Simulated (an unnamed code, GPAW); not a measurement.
# A Cu chain with a Se atom bridging one bond: transmission at several levels, part 3 of 3

Aim: T(E), conductance and thermopower of a Cu chain with a Se atom bridging one bond, and what cheaper settings cost in accuracy.

GPAW 26.7.0 and the unnamed code; unnamed-code plane waves; Landauer transmission by layers, zero bias (the session's first sound run).

So far, transmission at the Fermi level (one spin): step 2 (plane waves, PBE) 0.596; step 4 (double-zeta polarised basis, PBE, GPAW) 0.628; step 5 (single-zeta polarised basis, PBE, GPAW) 0.636; step 6 (GPAW, sz: basis = "sz(dzp)", PBE, GPAW) 0.479; step 7 (RPBE in the dzp basis: xc = "RPBE") 0.621.

### 9. The levels side by side (continued)

Table of transmission, zone mean, sum over the listed spins by energy, zero at the Fermi level:

```
energy (eV)  pw-pbe  pw-low     dzp     szp      sz  dzp-RPBE
      -2.00   0.976    1.02   0.979   0.983   0.853     0.978
      -1.85   0.980    1.10   0.982   0.933   0.946     0.980
      -1.70    1.96   0.469    1.10   0.573    1.01      1.07
      -1.50    1.08    1.25   0.600    1.09   0.991     0.611
      -1.35    1.39    1.30    1.23    1.11   0.989      1.23
      -1.30    1.47    1.28    1.24    1.10   0.986      1.24
      -1.20    1.49    1.22    1.23    1.11   0.978      1.23
      -1.05    1.48    1.01    1.22    1.11   0.966      1.22
      -0.90    1.45   0.949    1.20    1.11   0.941      1.20
      -0.70    1.40   0.888    1.18    1.12   0.897      1.18
      -0.55    1.45   0.809    1.16    1.16   0.867      1.15
      -0.40    1.60   0.632    1.27    1.27   0.885      1.28
      -0.25    1.77   0.589    1.72    1.72    1.47      1.76
      -0.10   0.652   0.545   0.697   0.706   0.583     0.689
       0.00   0.596   0.508   0.628   0.636   0.479     0.621
       0.10   0.544   0.466   0.563   0.573   0.387     0.557
       0.25   0.461   0.400   0.454   0.466   0.257     0.451
       0.40   0.377   0.338   0.340   0.351   0.151     0.340
       0.55   0.302   0.288   0.239   0.247  0.0811     0.241
       0.70   0.246   0.253   0.164   0.169  0.0419     0.167
       0.90   0.205   0.233   0.106   0.106  0.0206     0.108
       1.05   0.201   0.239  0.0875  0.0844  0.0174    0.0888
       1.20   0.222   0.265  0.0848  0.0781  0.0212    0.0852
       1.35   0.269   0.312  0.0960  0.0845  0.0329    0.0955
       1.50   0.347   0.384   0.122   0.103  0.0554     0.120
       1.70   0.496   0.514   0.181   0.149   0.107     0.178
       1.85   0.631   0.630   0.245   0.199   0.164     0.242
       2.00   0.764   0.748   0.323   0.261   0.233     0.319
```

### 10. SCF mesh 1×1×1

The SCF mesh sets the Fermi level of the repeated cell.

This step: GPAW LCAO, PAW setups; Landauer transmission from Green's functions with principal layers (ASE), zero bias (GPAW 26.7.0).

The input, run.py:

```python
import json
import numpy as np
from ase import Atoms
from ase.transport.calculators import TransportCalculator
from gpaw import GPAW, FermiDirac
from gpaw.lcao.tools import get_lcao_hamiltonian
from scipy.linalg import eigh

# The junction with lead layers at both ends, along the third cell vector
device = Atoms(
    ['Cu', 'Cu', 'Cu', 'Cu', 'Cu', 'Se', 'Cu', 'Cu', 'Cu', 'Cu', 'Cu'],
    positions=[
        [4.50000, 4.50000, 1.15000],
        [4.50000, 4.50000, 3.45000],
        [4.50000, 4.50000, 5.75000],
        [4.50000, 4.50000, 8.05000],
        [4.50000, 4.50000, 10.35000],
        [6.36060, 4.50000, 11.60000],
        [4.50000, 4.50000, 12.85000],
        [4.50000, 4.50000, 15.15000],
        [4.50000, 4.50000, 17.45000],
        [4.50000, 4.50000, 19.75000],
        [4.50000, 4.50000, 22.05000]],
    cell=[[9.0, 0.0, 0.0], [0.0, 9.0, 0.0], [0.0, 0.0, 23.2]],
    pbc=True)

# One principal layer of the lead: the first 3 atoms of the device
lead = Atoms(
    ['Cu', 'Cu', 'Cu'],
    positions=[
        [4.50000, 4.50000, 1.15000],
        [4.50000, 4.50000, 3.45000],
        [4.50000, 4.50000, 5.75000]],
    cell=[[9.0, 0.0, 0.0], [0.0, 9.0, 0.0], [0.0, 0.0, 6.9]],
    pbc=True)

settings = dict(mode='lcao', basis='dzp', xc='PBE', h=0.2,
                occupations=FermiDirac(0.1), maxiter=250,
                mixer=dict(beta=0.1, nmaxold=8, weight=100.0),
                convergence=dict(density=0.0001))
energies = np.arange(-2, 2 + 1e-9, 0.05)
eta = 0.0001
n1, n2 = 1, 1
# k and -k transmit alike, so half of the mesh across the current serves
mesh = [(i, j) for i in range(n1) for j in range(n2) if (i, j) <= (-i % n1, -j % n2)]
weights = np.array([1 if (i, j) == (-i % n1, -j % n2) else 2 for i, j in mesh]) / (n1 * n2)

# [... helper functions left out ...]
fermi_lead = ground_state(lead, (1, 1, 16), 'lead.txt')
fermi_device = ground_state(device, (1, 1, 1), 'device.txt')
# [... loop over the mesh left out, but for ...]
        # Shift the lead onto the potential of the device's first layer
        shift = ((H[:, 0, 0] - H0[:, 0, 0]) / S0[0, 0]).real.mean()
# [...]
kT = 8.617333e-5 * 300
bias = [0.1, 0.2, 0.5, 1.0, 1.5, 2.0]
# [... integrals and printing left out ...]
```

Launch:

```sh
$ OMP_NUM_THREADS=1 OPENBLAS_NUM_THREADS=2 python run.py
```

Output:

```text
basis functions: device 163, principal layer 45
Fermi level: lead -3.6828 eV, device -3.6774 eV; lead shifted by 0.1108 eV
largest coupling past the next layer 4.59e-05 eV, largest misfit of the first layer 0.099 eV
  E-E_F (eV)   T (one spin)  [channel counts left out]
    -2.000    8.0321e-01
    -1.950    2.2194e-01
    -1.900    9.8155e-01
    -1.850    9.9854e-01
    -1.800    9.9371e-01
    -1.750    9.8539e-01
    -1.700    9.7417e-01
    -1.650    9.6232e-01
    -1.600    1.4004e+00
    -1.550    1.0211e+00
    -1.500    8.3378e-01
    -1.450    2.4147e-01
    -1.400    1.0592e+00
    -1.350    1.3220e+00
    -1.300    1.3607e+00
    -1.250    1.3312e+00
[...]
1.650    1.4003e-01
     1.700    1.5494e-01
     1.750    1.7172e-01
     1.800    1.9036e-01
     1.850    2.1081e-01
     1.900    2.3299e-01
     1.950    2.5678e-01
     2.000    2.8201e-01
conductance at 300 K: 0.6694 G0 a cell; thermopower 11.7 uV/K
current from the zero-bias T(E) at 0.1 V: 5.224 uA
current from the zero-bias T(E) at 0.2 V: 10.802 uA
current from the zero-bias T(E) at 0.5 V: 32.569 uA
current from the zero-bias T(E) at 1.0 V: 66.71 uA
current from the zero-bias T(E) at 1.5 V: 94.531 uA
current from the zero-bias T(E) at 2.0 V: 121.88 uA
```

The run finished with changed settings (scf_mesh = [1, 1, 1]); it serves as a test.

Side by side:

```csv
quantity,this run,sound run,difference
conductance (G₀),0.66940,0.63302,0.0364
largest coupling past the next principal layer (eV),4.594e-5,4.594e-5,-5.8e-16
largest misfit of the first principal layer (eV),0.098578,0.020011,0.0786
shift that aligns the lead (eV),0.11078,0.0058849,0.105
transmission at the Fermi level (one spin),0.66324,0.62806,0.0352
```

The two runs differ clearly in the largest misfit of the first principal layer: 0.0986 eV against 0.0200 eV.

### 11. A second varied run

A last run, with other settings again.

run.py, as its differences from that of step 10:

```diff
@@ -36,4 +36,4 @@
 
-settings = dict(mode='lcao', basis='dzp', xc='PBE', h=0.2,
-                occupations=FermiDirac(0.1), maxiter=250,
+settings = dict(mode='lcao', basis='dzp', xc='PBE0', h=0.2,
+                occupations=FermiDirac(0.1), maxiter=100,
                 mixer=dict(beta=0.1, nmaxold=8, weight=100.0),
@@ -49,3 +49,3 @@
 fermi_lead = ground_state(lead, (1, 1, 16), 'lead.txt')
-fermi_device = ground_state(device, (1, 1, 1), 'device.txt')
+fermi_device = ground_state(device, (1, 1, 4), 'device.txt')
 # [... loop over the mesh left out, but for ...]
```

Output:

```text
gpaw.dft.LegacyGPAWError
```

The input was rejected at the start.

The fault put into the input: an unknown or unserved functional (xc = "PBE0").

### 12. Results

| Property | Result |
| --- | --- |
| conductance | 0.633 G₀ |
| transmission at the Fermi level, mean of the spins | 0.628 |

In the dzp basis the junction conducts 0.633 G₀ at 300 K, with T = 0.628 a spin at the Fermi level; the szp basis reaches that conductance within 10 %. Plane waves (PBE) give T = 0.596 there. At the Fermi level one eigenchannel carries the current (0.63). Measured against the first run (pw-pbe), the nearest curve is that of dzp-RPBE (r.m.s. 0.26) and the farthest that of pw-low (0.42). The geometry was built from estimated bond lengths and not relaxed, so the numbers describe this model structure. An evenly spaced straight chain is an idealisation: free chains tend to dimerise, zigzag or, where a band edge lies near the Fermi level, turn magnetic. The currents use the zero-bias T(E) throughout, which holds only while the bias is small against the distance to the nearest feature. The thermopower isn't quoted: it samples T(E) farther from the Fermi level than the conductance does, and the energy grid wasn't tested for it.

[Logs are printed without paths, hosts, clocks, repeated set-up lines and the standing remarks that a program may print on its own settings, such as how far it seeks lower states.]

[Hosts, paths, dates, database ids (printed as entryN), source tags and the programs' standing remarks are cut or masked in the printed files.]
